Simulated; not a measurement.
## Current across vacuum gaps: V(100) / 4.75 Å vacuum / V(100) and others

Wanted: the decay constant and apparent barrier from a series of gaps about V(100) / 4.75 Å vacuum / V(100).

Main program and level: unnamed code; plane-wave DFT, PBEsol, PAW files; density and current solved under bias between two reservoirs (Landauer), atoms on ideal sites; PAW set soft_1.

Most raw output is cut from this account.

### Step 1. Starting point

The cell holds 32 atoms: 32 V. Its edges and angles: a = 3.026 Å, b = 3.026 Å, c = 64.140 Å, α = 90.0°, β = 90.0°, γ = 90.0°. It derives from V. Regions: left lead, 16 atoms (16 V); right lead, 16 atoms (16 V). Vacuum lies along c.

### Step 2. Gap of 4.75 Å

The density is solved on a 6×6 mesh with one point along the slab's normal, since vacuum closes the cell; the transmission takes a finer 18×18 mesh, because tunnelling weighs small parts of the zone. The current is taken at 300 K, and the energy step of 0.036 eV resolves that Fermi function; the density is filled with the wider smearing of 0.1 eV, which the coarser mesh needs. The outer part of each lead acts as a reservoir.

k

Contents of input.yaml:

```yaml
crystal:
  lattice:
    - [3.026, 0.0, 0.0]
    - [0.0, 3.026, 0.0]
    - [0.0, 0.0, 64.14]
  atoms:
    - { symbol: V, position: [0.0, 0.0, 0.1091362644] }
    - { symbol: V, position: [0.5, 0.5, 0.1327252884] }
    - { symbol: V, position: [0.0, 0.0, 0.1563143124] }
    - { symbol: V, position: [0.5, 0.5, 0.1799033365] }
    - { symbol: V, position: [0.0, 0.0, 0.2034923605] }
    - { symbol: V, position: [0.5, 0.5, 0.2270813845] }
    - { symbol: V, position: [0.0, 0.0, 0.2506704085] }
    - { symbol: V, position: [0.5, 0.5, 0.2742594325] }
[... 20 atom lines left out ...]
    - { symbol: V, position: [0.5, 0.5, 0.8200966635] }
    - { symbol: V, position: [0.0, 0.0, 0.8436856876] }
    - { symbol: V, position: [0.5, 0.5, 0.8672747116] }
    - { symbol: V, position: [0.0, 0.0, 0.8908637356] }
kpoints:
  mp_grid: { grid: [6, 6, 1] }
hamiltonian:
  xc: pbesol
  pseudopotentials: { kind: paw, paw: { folder: soft_1 }, xc_functional: pbe }
scf:
  occupations: { method: fermi_dirac, width: 0.1 }
  max_iter: 80
output:
  current_voltage:
    leads: [[7, 9], [23, 25]]
    bias: [0.6]
    kmesh: [18, 18]
    de: 0.036
    electrode_ends: [15, 16]
  write_potential: true
  write_density: true
  volumetric_format: npy
  elf: true
```

The run is started by

```sh
dft run input.yaml --threads 4 --pin off --max-ram 15360MiB --backend cpu --events-out ev --progress --plain --runs-dir out
```

It took 7.2 min on 4 threads of Intel Xeon 6975P-C (Granite Rapids), shared host; peak memory 8.5 GiB.

This run has no spin polarisation, although V can carry a moment.

Numbers from this step:

```yaml
free_energy: -92322.3898 eV
energy_at_zero_smearing: -92321.4795 eV
fermi_energy: 11.18 eV
conductance_at_0_v: 1.69e14 S/m²
conductance_at_0_v_per_cell: 0.1992 G₀
current_at_0p6_v: 6.52e-6 A
voltage_drop_at_0p6_v: 0.5688 V
cell_area: 9.157 Å²
i_v_at_the_lowest_positive_bias_per_cell: 0.1402 G₀
```

Cell area 9.157 Å². Current through one cell, I against bias:

| bias (V) | current through one cell, I (μA) |
| --- | --- |
| 0.000 | 0 |
| 0.600 | 6.52 |

Curves for up to five of the biases; the window between the two Fermi levels is ±V/2. The transmission per spin, zone mean by energy, zero at the mean Fermi level; read off at these points:

| energy (eV) | 0 V | 0.6 V |
| --- | --- | --- |
| -0.576 | - | 0.120 |
| -0.540 | - | 0.105 |
| -0.504 | - | 0.0863 |
| -0.468 | - | 0.0862 |
| -0.432 | - | 0.0907 |
| -0.396 | - | 0.123 |
| -0.360 | - | 0.120 |
| -0.324 | - | 0.121 |
| -0.288 | 0.144 | 0.122 |
| -0.252 | 0.159 | 0.116 |
| -0.216 | 0.156 | 0.116 |
| -0.180 | 0.151 | 0.122 |
| -0.144 | 0.133 | 0.126 |
| -0.108 | 0.161 | 0.128 |
| -0.072 | 0.175 | 0.109 |
| -0.036 | 0.185 | 0.109 |
| 0.000 | 0.217 | 0.154 |
| 0.036 | 0.199 | 0.198 |
| 0.072 | 0.228 | 0.192 |
| 0.108 | 0.235 | 0.146 |
| 0.144 | 0.255 | 0.130 |
| 0.180 | 0.287 | 0.145 |
| 0.216 | 0.297 | 0.159 |
| 0.252 | 0.315 | 0.145 |
| 0.288 | 0.255 | 0.145 |
| 0.324 | - | 0.141 |
| 0.360 | - | 0.146 |
| 0.396 | - | 0.148 |
| 0.432 | - | 0.153 |
| 0.468 | - | 0.187 |
| 0.504 | - | 0.168 |
| 0.540 | - | 0.162 |
| 0.576 | - | 0.118 |

Table of open channels of the leads at 0 V, zone mean by energy, zero at the Fermi level:

| energy (eV) | channels left | channels right |
| --- | --- | --- |
| -0.288 | 2.77 | 2.77 |
| -0.252 | 2.98 | 2.98 |
| -0.216 | 2.97 | 2.97 |
| -0.180 | 2.80 | 2.80 |
| -0.144 | 2.80 | 2.80 |
| -0.108 | 2.77 | 2.77 |
| -0.072 | 2.61 | 2.61 |
| -0.036 | 2.53 | 2.53 |
| 0.000 | 2.44 | 2.44 |
| 0.036 | 2.42 | 2.42 |
| 0.072 | 2.33 | 2.33 |
| 0.108 | 2.22 | 2.22 |
| 0.144 | 2.10 | 2.10 |
| 0.180 | 2.06 | 2.06 |
| 0.216 | 2.01 | 2.01 |
| 0.252 | 1.86 | 1.86 |
| 0.288 | 1.74 | 1.74 |

Table of Hartree potential energy less that at 0 V, planar mean, 0.6 V by z:

| z (Å) | Hartree potential energy less that at 0 V, planar mean, 0.6 V (eV) |
| --- | --- |
| 2.5 | 0.160 |
| 5.0 | 0.295 |
| 7.5 | 0.300 |
| 10.0 | 0.300 |
| 12.5 | 0.300 |
| 15.0 | 0.297 |
| 17.5 | 0.288 |
| 20.0 | 0.286 |
| 22.5 | 0.285 |
| 25.0 | 0.283 |
| 27.5 | 0.251 |
| 30.0 | 0.208 |
| 32.5 | -0.00860 |
| 35.0 | -0.227 |
| 37.5 | -0.268 |
| 40.0 | -0.287 |
| 42.5 | -0.286 |
| 45.0 | -0.293 |
| 47.5 | -0.294 |
| 50.0 | -0.298 |
| 52.5 | -0.299 |
| 55.0 | -0.299 |
| 57.5 | -0.301 |
| 60.0 | -0.254 |
| 62.5 | -0.101 |

Electrostatic potential energy in the ca plane at fractional y = 0.000, with atoms of V within 0.2 Å of it. With pseudopotentials it is smooth inside the atoms' cores, unlike the true potential.

Ten even steps from '0' (-30 eV) to '9' (15 eV), each cell a mean:
```
79961000599720003898400027996100058999999999
89984114899862127999731258998411378999999999
99998778999988789999987789999877889999999999
99999999999999999999999999999999999999999999
99999889999999899999998999999988899999999999
99987446899975468999864579998744689999999999
89972002699840005898610038997200168999999999
79950000589710002898300016995000048999999999
```
Columns run along c (16.0 Å, from fractional 0.72 to 0.97 of the cell; values clipped at the 3rd and 97th percentile), rows up along a (3.0 Å). Atoms in or near the plane, at fractional coordinates: V at (0.75, 0.00), V at (0.80, 0.00), V at (0.84, 0.00), V at (0.89, 0.00).

Valence density in the ca plane at fractional y = 0.000, with atoms of V within 0.2 Å of it. It is the smooth field of the valence electrons, not physical close to the nuclei.

Values in units of 1e0 e/Å³, 5 rows by 16 columns, each cell a mean:
```
0.3 2.1 5.4 0.3 1.9 5.6 0.3 1.7 5.8 0.3 1.5 6.0 0.2 0.0 0.0 0.0
0.2 0.3 0.5 0.2 0.3 0.5 0.2 0.3 0.5 0.2 0.3 0.4 0.1 0.0 0.0 0.0
0.2 0.2 0.2 0.2 0.2 0.2 0.2 0.2 0.2 0.2 0.2 0.2 0.1 0.0 0.0 0.0
0.2 0.5 1.1 0.2 0.5 1.1 0.2 0.5 1.1 0.3 0.5 1.2 0.1 0.0 0.0 0.0
0.3 3.0 8.0 0.3 2.7 8.3 0.3 2.4 8.5 0.3 2.2 8.8 0.2 0.0 0.0 0.0
```
Columns run along c (16.0 Å, from fractional 0.72 to 0.97 of the cell), rows up along a (3.0 Å). Atoms in or near the plane, at fractional coordinates: V at (0.75, 0.00), V at (0.80, 0.00), V at (0.84, 0.00), V at (0.89, 0.00).

ELF in the ca plane at fractional y = 0.000, with atoms of V within 0.2 Å of it. It is the smooth field of the valence electrons, not physical close to the nuclei.

Ten even steps from '0' (0.00) to '9' (0.72), each cell a mean:
```
25427997235259994253389952553799830000000000
36633664257335652475246533663366411110000000
66653223566642224676522235666422112211000000
76676556766675567666765566667864333321000000
66665335666654346666643356667642222221000000
47642332367522323576323224674333211111000000
26525886246248873364379842563589720110000000
24427998335259994252399962443799940000000000
```
Columns run along c (16.0 Å, from fractional 0.72 to 0.97 of the cell), rows up along a (3.0 Å). Atoms in or near the plane, at fractional coordinates: V at (0.75, 0.00), V at (0.80, 0.00), V at (0.84, 0.00), V at (0.89, 0.00).

I/V at 0.6 V is 0.1402 G0 per cell. The conductance at 0 V is 1.4 times that: the 0 V transmission averaged over ±0.3 eV is 0.21; the step from there to 0.14 is the change of the transmission under bias.

By hand: at 0.6 V the transmission averages 0.139 per spin between −V/2 and V/2, so I ≈ G0 T V = 7.748×10⁻⁵ S × 0.139 × 0.6 V = 6.5e-6 A, against 6.5e-6 A from the program's sum.

### Step 3. The sweep at 6.5 Å, gap width 6.5 A, plane to plane

The electrodes are moved to 6.5 Å; the physical settings stay.

d

The cell differs from the one that the last finished run ended in (c 64.140 → 65.890 Å).

Contents of input.yaml:

```yaml
crystal:
  lattice:
    - [3.026, 0.0, 0.0]
    - [0.0, 3.026, 0.0]
    - [0.0, 0.0, 65.89]
  atoms:
    - { symbol: V, position: [0.0, 0.0, 0.1062376688] }
    - { symbol: V, position: [0.5, 0.5, 0.1292001821] }
    - { symbol: V, position: [0.0, 0.0, 0.1521626954] }
    - { symbol: V, position: [0.5, 0.5, 0.1751252087] }
    - { symbol: V, position: [0.0, 0.0, 0.198087722] }
    - { symbol: V, position: [0.5, 0.5, 0.2210502352] }
    - { symbol: V, position: [0.0, 0.0, 0.2440127485] }
    - { symbol: V, position: [0.5, 0.5, 0.2669752618] }
[... 20 atom lines left out ...]
    - { symbol: V, position: [0.5, 0.5, 0.8248747913] }
    - { symbol: V, position: [0.0, 0.0, 0.8478373046] }
    - { symbol: V, position: [0.5, 0.5, 0.8707998179] }
    - { symbol: V, position: [0.0, 0.0, 0.8937623312] }
kpoints:
  mp_grid: { grid: [6, 6, 1] }
hamiltonian:
  xc: pbesol
  pseudopotentials: { kind: paw, paw: { folder: soft_1 }, xc_functional: pbe }
scf:
  occupations: { method: fermi_dirac, width: 0.1 }
  max_iter: 80
output:
  current_voltage:
    leads: [[7, 9], [23, 25]]
    bias: [0.6]
    kmesh: [18, 18]
    de: 0.036
    electrode_ends: [15, 16]
  write_potential: true
  write_density: true
  volumetric_format: npy
```

Run time: 7.7 min. Hardware: 4 threads; peak memory 8.3 GiB; 28 min of CPU time.

Numbers from this step:

```yaml
free_energy: -92322.2171 eV
energy_at_zero_smearing: -92321.3072 eV
fermi_energy: 10.79 eV
conductance_at_0_v: 3.35e13 S/m²
conductance_at_0_v_per_cell: 0.03964 G₀
current_at_0p6_v: 9.31e-7 A
voltage_drop_at_0p6_v: 0.5949 V
i_v_at_the_lowest_positive_bias_per_cell: 0.02002 G₀
```

Cell area 9.157 Å². The current through one cell, I by bias:

| bias (V) | current through one cell, I (μA) |
| --- | --- |
| 0.000 | 0 |
| 0.600 | 0.931 |

I/V at 0.6 V is 0.02002 G0 per cell, against 0.1402 at 4.75 Å. The conductance at 0 V is 2.0 times that: the 0 V transmission averaged over ±0.3 eV is 0.044; the step from there to 0.020 is the change of the transmission under bias.

### Step 4. The sweep at 3.25 Å, gap width 3.25 A, plane to plane

The gap changes to 3.25 Å.

Å

The cell differs from the one that the last finished run ended in (c 65.890 → 62.640 Å).

Contents of input.yaml:

```yaml
crystal:
  lattice:
    - [3.026, 0.0, 0.0]
    - [0.0, 3.026, 0.0]
    - [0.0, 0.0, 62.64]
  atoms:
    - { symbol: V, position: [0.0, 0.0, 0.1117496807] }
    - { symbol: V, position: [0.5, 0.5, 0.135903576] }
    - { symbol: V, position: [0.0, 0.0, 0.1600574713] }
    - { symbol: V, position: [0.5, 0.5, 0.1842113665] }
    - { symbol: V, position: [0.0, 0.0, 0.2083652618] }
    - { symbol: V, position: [0.5, 0.5, 0.2325191571] }
    - { symbol: V, position: [0.0, 0.0, 0.2566730524] }
    - { symbol: V, position: [0.5, 0.5, 0.2808269476] }
[... 20 atom lines left out ...]
    - { symbol: V, position: [0.5, 0.5, 0.8157886335] }
    - { symbol: V, position: [0.0, 0.0, 0.8399425287] }
    - { symbol: V, position: [0.5, 0.5, 0.864096424] }
    - { symbol: V, position: [0.0, 0.0, 0.8882503193] }
kpoints:
  mp_grid: { grid: [6, 6, 1] }
hamiltonian:
  xc: pbesol
  pseudopotentials: { kind: paw, paw: { folder: soft_1 }, xc_functional: pbe }
scf:
  occupations: { method: fermi_dirac, width: 0.1 }
  max_iter: 80
output:
  current_voltage:
    leads: [[7, 9], [23, 25]]
    bias: [0.6]
    kmesh: [18, 18]
    de: 0.036
    electrode_ends: [15, 16]
  write_potential: true
  write_density: true
  volumetric_format: npy
```

The job ended after 6.9 min (4 threads; peak memory 7.8 GiB).

This step gave:

* free energy: -92322.9883 eV
* energy at zero smearing: -92322.0667 eV
* Fermi energy: 11.53 eV
* conductance at 0 V: 4.76e14 S/m²
* conductance at 0 V per cell: 0.5624 G₀
* current at 0.6 V: 1.25e-5 A
* voltage drop at 0.6 V: 0.5324 V
* I/V at the lowest positive bias, per cell: 0.2687 G₀

Cell area 9.157 Å². Table of current through one cell, I by bias:

| bias (V) | current through one cell, I (μA) |
| --- | --- |
| 0.000 | 0 |
| 0.600 | 12.5 |

I/V at 0.6 V is 0.2687 G0 per cell, against 0.02002 at 6.5 Å. The conductance at 0 V is 2.1 times that: the 0 V transmission averaged over ±0.3 eV is 0.48; the step from there to 0.27 is the change of the transmission under bias.

By hand for the two widest gaps: β = ln(0.140/0.0200) / (6.5 − 4.75) Å = 1.11 Å⁻¹, and ħ²β²/8m = 0.9525 eV Å² × β² = 1.18 eV.

### Step 5. All levels side by side

Times are for 4 threads of Intel Xeon 6975P-C (Granite Rapids), shared host. The runs compared:

| no. | gap width (A, plane to plane) | I/V at the lowest positive bias, per cell (G₀) | current at 0.6 V (A) | time | memory (GiB) |
| --- | --- | --- | --- | --- | --- |
| 1 | 3.25 | 0.2687 | 1.25e-5 | 6.9 min | 7.8 |
| 2 | 4.75 | 0.1402 | 6.52e-6 | 7.2 min | 8.5 |
| 3 | 6.5 | 0.02002 | 9.31e-7 | 7.7 min | 8.3 |

The runs together. Table of transmission per spin at 0 V, zone mean by energy, zero at the Fermi level:

| energy (eV) | 3.25 | 4.75 | 6.5 |
| --- | --- | --- | --- |
| -0.288 | 0.427 | 0.144 | 0.0477 |
| -0.252 | 0.494 | 0.159 | 0.0532 |
| -0.216 | 0.511 | 0.156 | 0.0537 |
| -0.180 | 0.542 | 0.151 | 0.0472 |
| -0.144 | 0.536 | 0.133 | 0.0219 |
| -0.108 | 0.547 | 0.161 | 0.0263 |
| -0.072 | 0.553 | 0.175 | 0.0309 |
| -0.036 | 0.555 | 0.185 | 0.0449 |
| 0.000 | 0.566 | 0.217 | 0.0308 |
| 0.036 | 0.582 | 0.199 | 0.0545 |
| 0.072 | 0.519 | 0.228 | 0.0478 |
| 0.108 | 0.479 | 0.235 | 0.0440 |
| 0.144 | 0.440 | 0.255 | 0.0409 |
| 0.180 | 0.388 | 0.287 | 0.0393 |
| 0.216 | 0.366 | 0.297 | 0.0606 |
| 0.252 | 0.316 | 0.315 | 0.0506 |
| 0.288 | 0.290 | 0.255 | 0.0572 |

### Step 6. Outcome

```json
{"I/V at 0.6 V, gap 3.25 Å": "0.2687 G0 per cell", "I/V at 0.6 V, gap 4.75 Å": "0.1402 G0 per cell", "I/V at 0.6 V, gap 6.5 Å": "0.02002 G0 per cell", "decay constant β over all gaps": "0.808 Å⁻¹", "decay constant β between the two widest gaps": "1.11 Å⁻¹", "apparent barrier ħ²β²/8m from the widest gaps": "1.18 eV"}
```

What this shows: Between the two widest gaps the current (at 0.6 V) falls by a factor of 3.0 per ångström (β = 1.1 Å⁻¹), an apparent barrier of 1.2 eV. The gaps are counted from plane to plane of nuclei. Over all gaps β is 0.81 Å⁻¹, lower, since the current saturates towards contact (0.27 G0 per cell at 3.25 Å). That is far under a work function; overlap of the surface potentials can't be assumed to explain it, and resonant states of the two faces may carry the current. The conductance at 0 V is 2.1 times I/V at 3.25 Å, 1.4 times I/V at 4.75 Å and 2.0 times I/V at 6.5 Å. At 6.5 Å the 0 V transmission averaged over ±0.3 eV is 0.044; the step from there to 0.020 is the change of the transmission under bias. The decay is taken from the current. At 0.6 V the share of the bias that falls between the cuts in the two leads rises from 89 % at 3.25 Å to 99.1 % at 6.5 Å. On every other k-point the current at 6.5 Å differs by up to 28 % (at 0.6 V), so the mesh isn't converged.

[Logs are printed without paths, hosts, clocks, repeated set-up lines and the standing remarks that a program may print on its own settings, such as how far it seeks lower states.]

[Hosts, paths, dates, database ids (printed as entryN), source tags and the programs' standing remarks are cut or masked in the printed files.]
